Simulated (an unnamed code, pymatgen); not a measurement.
## What does Ca2Ir look like in a diffractometer?

Space group P6/mmm (no. 191), a = 4.9128 Å, c = 3.1326 Å.

| site | atom | x | y | z |
| --- | --- | --- | --- | --- |
| 1a | Ir | 0 | 0 | 0 |
| 2d | Ca | 2/3 | 1/3 | 1/2 |

The structure is made up (other elements in a known structure type) and was relaxed with DFT (PBE) in that symmetry; it need not be stable.

Q: Which lines appear with neutrons of λ = 1.5402 Å (absorption by Ir left out) between 0° and 80°, and how strong are they (lines of intensity 2 or more; no thermal factor)?

| 2θ (°) | d (Å) | I | hkl |
| --- | --- | --- | --- |
| 20.856 | 4.2546 | 20.5 | 100 |
| 35.550 | 2.5226 | 100.0 | 101 |
| 36.541 | 2.4564 | 81.2 | 110 |
| 42.447 | 2.1273 | 5.4 | 200 |
| 51.900 | 1.7599 | 51.5 | 201 |
| 57.226 | 1.6081 | 6.6 | 210 |
| 58.901 | 1.5663 | 12.0 | 002 |
| 63.192 | 1.4699 | 5.6 | 102 |
| 65.136 | 1.4306 | 72.7 | 211 |
| 65.778 | 1.4182 | 30.6 | 300 |
| 71.340 | 1.3207 | 54.9 | 112 |
| 75.260 | 1.2613 | 4.5 | 202 |
| 77.660 | 1.2282 | 24.8 | 220 |

The strongest lines are 101 at 35.55°, 110 at 36.54° and 211 at 65.14°. Calculated with pymatgen: kinematic powder neutron diffraction, constant wavelength, bound coherent scattering lengths of natural elements, Lorentz factor 1/(sin² θ cos θ), nuclear scattering alone.

Intensity goes as |F|² × multiplicity × Lorentz factor, with F = Σ b exp(−B s²) × Σ exp 2πi(hx + ky + lz) over the elements, s = sin θ/λ (b in fm):

| hkl | s (Å⁻¹) | Ir: b·T × phase sum | Ca: b·T × phase sum | abs F | m | L | I |
| --- | --- | --- | --- | --- | --- | --- | --- |
| 101 | 0.198 | 10.60 × (1.00) | 4.70 × (1.00) | 15.3 | 12 | 11.3 | 100.0 |
| 300 | 0.353 | 10.60 × (1.00) | 4.70 × (2.00) | 20.0 | 6 | 4.0 | 30.6 |
| 110 | 0.204 | 10.60 × (1.00) | 4.70 × (2.00) | 20.0 | 6 | 10.7 | 81.2 |

For 101, |F| is 76 % of what all atoms in phase would give; for 101 it is 76 %.

Measured cost of the runs behind these results (Ca2Ir), all on 4 threads of Intel Xeon Platinum 8259CL at 2.50GHz (Skylake/Cascade Lake), shared host:

| program | run | level | atoms | k-mesh | cutoff | wall time |
| --- | --- | --- | --- | --- | --- | --- |
| pymatgen | neutron powder pattern | – | – | – | – | 2.6 s |
| unnamed code | cell relaxation | PBE | 3 | 6×6×8 | 420 eV | 6 s |

[A formula made up here can match a known compound.]
